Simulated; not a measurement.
# Moving the knobs of a GW run on CsH (rocksalt (001) film, 5 layers)

Aim: change settings of a G0W0 run on CsH (rocksalt (001) film, 5 layers) and see what moves.

Calculated with an electronic-structure code; G0W0 on LDA, plane waves, PAW; PAW set soft_1.

**1. Starting point**

The cell holds 10 atoms: 5 Cs and 5 H. Its edges and angles: a = 4.509 Å, b = 4.509 Å, c = 47.400 Å, α = 90.0°, β = 90.0°, γ = 90.0°. It derives from CsH. Vacuum lies along c.

As a file:

```cif
data_structure
_symmetry_space_group_name_H-M 'P 1'
_symmetry_Int_Tables_number 1
_cell_length_a 4.5085
_cell_length_b 4.5085
_cell_length_c 47.4000
_cell_angle_alpha 90.000
_cell_angle_beta 90.000
_cell_angle_gamma 90.000
_cell_volume 963.49
loop_
_atom_site_label
_atom_site_type_symbol
_atom_site_fract_x
_atom_site_fract_y
_atom_site_fract_z
_atom_site_occupancy
Cs1 Cs 0.00000 0.00000 0.37230 1
H2 H 0.50000 0.50000 0.37352 1
Cs3 Cs 0.50000 0.50000 0.43626 1
H4 H 0.00000 0.00000 0.43544 1
Cs5 Cs 0.00000 0.00000 0.50000 1
H6 H 0.50000 0.50000 0.50000 1
Cs7 Cs 0.50000 0.50000 0.56374 1
H8 H 0.00000 0.00000 0.56456 1
Cs9 Cs 0.00000 0.00000 0.62770 1
H10 H 0.50000 0.50000 0.62648 1
```

The structure was relaxed with LDA (ions only). The runs that relaxed it are not among those shown. Spin-orbit coupling is left out unless a step names it. The Coulomb interaction is cut off across the vacuum.

**2. The base run: 4×4×1 mesh, 472 empty bands, screening to 36 eV, PAW set soft_1 files**

G0W0 replaces the xc potential by the self-energy, built once from these orbitals. Only a window of levels is corrected, while the sums run over the empty bands that the input names. This step takes PAW set soft_1 files.

Contents of input.yaml:

```yaml
crystal:
  lattice:
    - [4.5085128368, 0.0, 0.0]
    - [0.0, 4.5085128368, 0.0]
    - [0.0, 0.0, 47.4]
  atoms:
    - { symbol: Cs, position: [0.0, 0.0, 0.3723029353] }
    - { symbol: H, position: [0.5, 0.5, 0.3735165359] }
    - { symbol: Cs, position: [0.5, 0.5, 0.4362594546] }
    - { symbol: H, position: [0.0, 0.0, 0.4354435434] }
    - { symbol: Cs, position: [0.0, 0.0, 0.5] }
    - { symbol: H, position: [0.5, 0.5, 0.5] }
    - { symbol: Cs, position: [0.5, 0.5, 0.5637405454] }
    - { symbol: H, position: [0.0, 0.0, 0.5645564566] }
    - { symbol: Cs, position: [0.0, 0.0, 0.6276970647] }
    - { symbol: H, position: [0.5, 0.5, 0.6264834641] }
  periodic: [true, true, false]
kpoints:
  mp_grid: { grid: [4, 4, 1] }
hamiltonian:
  xc: lda
  pseudopotentials: { kind: paw, paw: { folder: soft_1 }, xc_functional: pbe }
scf:
  occupations: { method: fixed }
gw:
  n_empty_bands: 472
  ecut_chi: 36
  qp_bands: [v3, c3]
  qp_kpoints: band_edges
  screening: { model: contour_deformation }
```

Started as:

```
> dft run input.yaml --threads 2 --pin off --max-ram 92160MiB --backend cuda --events-out ev --progress --plain --runs-dir out --devices 1 --max-vram 13GiB
```

Numbers of over 12 decimals in the logs are rounded to 6 here.

Output:

```text
GPUs: using 1 of 1 available (devices: 1).
Engine: dft, x86_64-unknown-linux-gnu
Pseudopotentials: kind: paw
Pseudopotential: Cs, paw, valence charge 9, recommended cutoff 420 eV (normal), soft_1/Cs.paw
Pseudopotential: H, paw, valence charge 1, recommended cutoff 420 eV (normal), soft_1/H.paw
Functional definition: SPW92
  exchange = slater_x
  correlation = pw_c
device memory: the entry about to start is reckoned to put 3.6 GiB on a device that reports 38.9 GiB free (of which the cap on the GPU budget leaves the run 13.0 GiB)
GPU FFT provider: cuFFT
GPU libraries: cuBLAS 13.8.2, cuFFT 12.4.0, cuSOLVER 12.3.4
Crystal: 10 atoms, lattice volume = 963.485 Å³
Basis set: ecut = 420 eV, 18927 PW (Γ)
Bands: 35, of which v1, the nominal top of the filled ones, is band 25 counted from 1 (24 counted from 0)
Symmetry: 16 space group operations
Space group: P4/mmm (ITA 123), of the structure as read, at distance tolerance 9.9e-5 Å
k-points: 6 of 16
Non-local potential: Cs, projectors of the file, l = 0: 3, l = 1: 2, l = 2: 2, l = 3: 2
Non-local potential: H, projectors of the file, l = 0: 2, l = 1: 1
PAW form: soft (Blöchl's): semilocal exchange-correlation on the pseudo side does not see the compensation charge
PAW frozen core: Cs, regenerated for the run's functional, and the local potential with it (the file was generated under x = pbe(κ = 0.804, μ = 0.219515), c = pbe(β = 0.066725))
PAW one-centre angular grid: Cs, 194 points (default); XC on 64 Gauss nodes
PAW one-centre angular grid: H, 110 points (default); XC on 64 Gauss nodes
Initial density: superposition of atomic densities (neutral atoms: chi_scale 0, normalization atom)
Initial wavefunctions: pseudopotential atomic-orbital guess
GPU buffer pool allocated for 327680 grid points (all kernels)
GPU transforms: local potential and band sums: pruned to the plane-wave sphere, on 32×32×320
Functional: x = slater, c = lda
SCF iter   1: F=—  HF=-27608.922305 eV  |F-HF|=—  |Δ(HF+E_count)|=         —  Δρ=2.44e-2  dr2=1.10e1  ethr=3.10e-3  ⟨swp⟩=9.3  Hψ=1207  notcnv=0  defer=45
preconditioner: auto → Resta (q_TF=auto, 1.666 Å⁻¹)  ε∞=1.5  [insulator: Δε(μ)=3.545 eV  Ē_g=10.722 eV  n_scr=76 (ndim 8)  ℏωp=7.6 eV  f_vac=0.616  ε∞_Penn≈1.5  vacuum switching on, ρ_ref=8.3e-3 e/Å³]
SCF iter   2: F=—  HF=-27604.860008 eV  |F-HF|=—  |Δ(HF+E_count)|=    4.06e0  Δρ=5.45e-3  dr2=7.69e-1  ethr=3.10e-3  ⟨swp⟩=4.3  Hψ=613  notcnv=0  defer=41
SCF iter   3: F=—  HF=-27604.666655 eV  |F-HF|=—  |Δ(HF+E_count)|=   1.93e-1  Δρ=2.65e-3  dr2=5.01e-2  ethr=1.54e-3  ⟨swp⟩=2.2  Hψ=313  notcnv=0  defer=42
SCF iter   4: F=—  HF=-27604.674019 eV  |F-HF|=—  |Δ(HF+E_count)|=   7.36e-3  Δρ=4.84e-4  dr2=7.13e-3  ethr=1.00e-4  ⟨swp⟩=3.5  Hψ=358  notcnv=0  defer=47
[...]
NSCF: frozen V_eff on 6 k-points
G₀W₀ screening: q 1/6
[... further progress lines ...]
SCF converged after 8 iterations
Free energy (F): -27604.672784 eV
Harris-Foulkes:  -27604.672784 eV  (|F-HF|=1.07e-8)
Internal energy: -27604.672784 eV  (E = F + TS)
E sigma→0 (E₀):  -27604.672784 eV
Fermi energy:    -3.315105 eV
--- Per-component energies (eV) ---
  E_band       = -640.615986
  E_kinetic    = 782.588964
  E_local      = -77819.604372  (includes V_loc(G=0)·N_el)
  E_nonlocal   = 127.630252
  E_hartree    = 38532.046993
  E_xc         = -932.936713
  E_vxc        = -744.631402  (∫ρ·V_xc dr)
  E_paw        = -24484.679260  (= ΣΔE_a)
  E_vpaw       = -50.658895  (= ΣTr[D̂ρ^β])
  E_aug_tail   = -0.004030  (compensation charges beyond the density's cutoff)
  E_ewald      = 36188.932582
  E_core_change = 1.352799  (= ΣΔE_core)
  E_smearing   = -0.000000  (= −TS)
  E_closure    = 0.000000  (closes the sum)
  Σ components = -27604.672784   (vs F -27604.672784, Δ=0.00e0)
--- Band table (eV; the first three rows and the last of 6) ---
  k-point 0: bands = [... 21 lower, -4.7765, -4.6606, -4.4158, -4.3961, -0.7326 (-0.7339°), -0.7322 (-0.7335°), -0.6276 (-0.6276°), -0.2616 (-0.2615°), ... 6 higher]
  k-point 1: bands = [... 21 lower, -4.2572, -4.2554, -3.9763, -3.9166, -0.6940 (-0.6940°), -0.6290 (-0.6292°), -0.4690 (-0.4690°), -0.1985 (-0.1993°), ... 6 higher]
  k-point 2: bands = [... 21 lower, -3.8736, -3.6054, -3.4795, -3.3151, -1.3589, -1.3292, -0.8782, -0.8338, ... 6 higher]
  k-point 5: bands = [... 21 lower, -4.6178, -4.3303, -4.2166, -4.0600, -0.4303, -0.4303, -0.0107, -0.0107, ... 6 higher]
  ° read free of the cell's end (the report's vacuum.weakly_bound_levels)
--- G₀W₀: contour deformation, 6 samples at zero and on the imaginary axis and 1 off it, 16 q-points, 472 empty bands' worth ---
  eigenvalues of the whole cell's RPA ε∞ on this k-mesh (on a slab, of 1 + 4πα/V) = 1.2252, 1.7337, 1.7337; static W/v taken at q = 0 is 0.658603
  gw.qp_kpoints: band_edges: 6 of 6 stored k-points solved, in 2 passes; an edge of the gap read off the rows below is read off those points alone
    ik  band        ε_KS         Σx   Σc(E_QP)       V_xc       Z   E_QP_lin       E_QP  E_QP is
     0    23     -4.6606   -13.0600     2.4786    -9.5208  0.7238    -5.7832    -5.7212  root
     0    24     -4.4158   -13.0175     2.3501    -9.5831  0.7259    -5.5658    -5.5001  root
     0    25     -4.3961   -12.9528     2.2397    -9.6460  0.7281    -5.5282    -5.4632  root
     0    26     -0.7326    -1.2522    -1.3702    -3.1780  0.8749    -0.1698    -0.1769  root
     0    27     -0.7322    -1.2619    -1.3670    -3.1872  0.8745    -0.1668    -0.1739  root
     0    28     -0.6276    -3.3479    -3.2593    -7.8095  0.8076     0.6261     0.5747  root
     1    23     -4.2554   -13.3824     2.3358    -9.9977  0.7366    -5.3542    -5.3044  root
     1    24     -3.9763   -13.2741     2.2077    -9.9893  0.7379    -5.1074    -5.0534  root
[...]
5    25     -4.0600   -13.2096     2.3151    -9.8074  0.7301    -5.2071    -5.1470  root
     5    26     -0.4303    -3.5820    -3.2581    -8.0703  0.8071     0.8549     0.8000  root
     5    27     -0.4303    -3.5820    -3.2581    -8.0703  0.8071     0.8549     0.8000  root
     5    28     -0.0107    -3.7703    -3.1995    -8.2310  0.8032     1.3196     1.2504  root
```

Wall time 37 s (1 × NVIDIA H100 80GB HBM3 (shared by 6 runs) with 2 threads of AMD EPYC 7R13 (Zen 3), shared host); peak memory 2.9 GiB.

Numbers from this step:

* bands summed: 497
* plane waves in the screening matrix: 427
* q-points in the mesh: 16
* G0W0 gap on the mesh: 4.134 eV
* k of the valence top: 0, -0.5, 0
* k of the conduction bottom: 0, -0.5, 0
* starting gap on the mesh: 1.956 eV
* Z at the valence top: 0.7504
* Z at the conduction bottom: 0.8179
* least direct G0W0 gap on the computed points: 4.134 eV

The gap on the mesh goes from 1.96 eV to 4.13 eV, a correction of +2.18 eV. Between the two edge states, bare exchange in place of the xc potential would open the gap by 7.28 eV, and correlation takes back 5.10 eV.

**3. Variant: fewer bands**

Edit input.yaml of step 2 so:

```diff
@@ -25,4 +25,4 @@
 gw:
-  n_empty_bands: 472
-  ecut_chi: 36
+  n_empty_bands: 437
+  ecut_chi: 100
   qp_bands: [v3, c3]
```

Output:

```text
GPUs: using 1 of 1 available (devices: 1).
[...]
GPU FFT provider: cuFFT
GPU libraries: cuBLAS 13.8.2, cuFFT 12.4.0, cuSOLVER 12.3.4
Crystal: 10 atoms, lattice volume = 963.485 Å³
Basis set: ecut = 420 eV, 18927 PW (Γ)
Bands: 35, of which v1, the nominal top of the filled ones, is band 25 counted from 1 (24 counted from 0)
[... 1 set-up line as in the run before ...]
[...]
k-points: 6 of 16
[...]
GPU buffer pool allocated for 327680 grid points (all kernels)
[...]
SCF iter   1: F=—  HF=-27608.922305 eV  |F-HF|=—  |Δ(HF+E_count)|=         —  Δρ=2.44e-2  dr2=1.10e1  ethr=3.10e-3  ⟨swp⟩=9.3  Hψ=1207  notcnv=0  defer=45
[...]
SCF iter   8: F=-27604.672784 eV  HF=-27604.672784 eV  |F-HF|=1.07e-8  |Δ(HF+E_count)|=   2.96e-7  Δρ=1.49e-6  dr2=4.31e-8  ethr=2.00e-10  ⟨swp⟩=30.2  Hψ=2264  notcnv=0
SCF 1 converged in 8 iterations: F = -27604.672784 eV  dr2 = 4.31e-8
[...]
NSCF: frozen V_eff on 6 k-points
[...]
G₀W₀ screening: q 1/6
[... further progress lines ...]
SCF converged after 8 iterations
Free energy (F): -27604.672784 eV
[...]
Internal energy: -27604.672784 eV  (E = F + TS)
E sigma→0 (E₀):  -27604.672784 eV
Fermi energy:    -3.315105 eV
[...]
--- Band table (eV; the first three rows and the last of 6) ---
  k-point 0: bands = [... 21 lower, -4.7765, -4.6606, -4.4158, -4.3961, -0.7326 (-0.7339°), -0.7322 (-0.7335°), -0.6276 (-0.6276°), -0.2616 (-0.2615°), ... 6 higher]
  k-point 1: bands = [... 21 lower, -4.2572, -4.2554, -3.9763, -3.9166, -0.6940 (-0.6940°), -0.6290 (-0.6292°), -0.4690 (-0.4690°), -0.1985 (-0.1993°), ... 6 higher]
  k-point 2: bands = [... 21 lower, -3.8736, -3.6054, -3.4795, -3.3151, -1.3589, -1.3292, -0.8782, -0.8338, ... 6 higher]
  k-point 5: bands = [... 21 lower, -4.6178, -4.3303, -4.2166, -4.0600, -0.4303, -0.4303, -0.0107, -0.0107, ... 6 higher]
  ° read free of the cell's end (the report's vacuum.weakly_bound_levels)
[...]
bands read: the sum over 462 bands ends inside a degenerate multiplet in 1 slot, whose members it reads at an even weight; the widest, k=5: bands 462 to 463 (counted from 1) at 1/2 each
[...]
0    23     -4.6606   -13.0600     2.4527    -9.5208  0.7188    -5.8123    -5.7471  root
     0    24     -4.4158   -13.0175     2.3231    -9.5831  0.7207    -5.5964    -5.5271  root
     0    25     -4.3961   -12.9528     2.2172    -9.6460  0.7233    -5.5536    -5.4857  root
     0    26     -0.7326    -1.2522    -1.3561    -3.1780  0.8748    -0.1554    -0.1628  root
     0    27     -0.7322    -1.2619    -1.3539    -3.1872  0.8742    -0.1533    -0.1608  root
     0    28     -0.6276    -3.3479    -3.1959    -7.8095  0.8079     0.6969     0.6381  root
     1    23     -4.2554   -13.3824     2.2996    -9.9977  0.7305    -5.3942    -5.3406  root
     1    24     -3.9763   -13.2741     2.1696    -9.9893  0.7316    -5.1499    -5.0916  root
[...]
5    25     -4.0600   -13.2096     2.2788    -9.8074  0.7240    -5.2479    -5.1833  root
     5    26     -0.4303    -3.5820    -3.1912    -8.0703  0.8074     0.9300     0.8669  root
     5    27     -0.4303    -3.5820    -3.1912    -8.0703  0.8074     0.9300     0.8669  root
     5    28     -0.0107    -3.7703    -3.1422    -8.2310  0.8034     1.3866     1.3077  root
```

Wall time 32 s (1 × NVIDIA H100 80GB HBM3 (shared by 6 runs) with 2 threads); peak memory 6 GiB.

Against the base:

```
              setting  base  variant
          empty bands   472      437
screening cutoff (eV)    36      100
```

```
                                    quantity  variant   base
                    starting gap on the mesh    1.956  1.956
                        G0W0 gap on the mesh    4.269  4.134
least direct G0W0 gap on the computed points    4.278  4.134
                        Z at the valence top    0.742  0.750
                  Z at the conduction bottom    0.875  0.818
```

**4. Summary of results**

```yaml
base: 4.13 eV, 37 s
fewer_bands: 4.27 eV, 32 s
```

What this shows: Fewer bands: the gap moves by +0.14 eV; such settings are too crude to quote. The variant differs from the base in empty bands and screening cutoff together, so the change can't be laid to one of them. All runs here use a coarse mesh and modest cutoffs; they test settings and are not final values. Mesh or cutoff lie under what a gap needs, so these runs test behaviour and cost; their gaps are not to be quoted. In a film the band edges may be surface states, so its gap need not approach the bulk's. At these cutoffs the gaps of films stand short of the band limit, often by tenths of an eV, while the trend with thickness is less touched. The mesh in the plane is coarse for a sheet; gap and any exciton binding can still move on denser ones. The many-body steps are scalar-relativistic: spin-orbit coupling is not in them.

[Paths, hosts, dates, memory and timing lines, banners, echoed tables and standing remarks are left out of the program output.]

[Logs are printed without paths, hosts, clocks, repeated set-up lines and the standing remarks that a program may print on its own settings, such as how far it seeks lower states.]

[Runs of the session that timed out or met a known fault of the program may be left out.]

[Cells called generated may have been cut or substituted from an entry of the Crystallography Open Database or the Materials Project.]

[Hosts, paths, dates, database ids (printed as entryN), source tags and the programs' standing remarks are cut or masked in the printed files.]
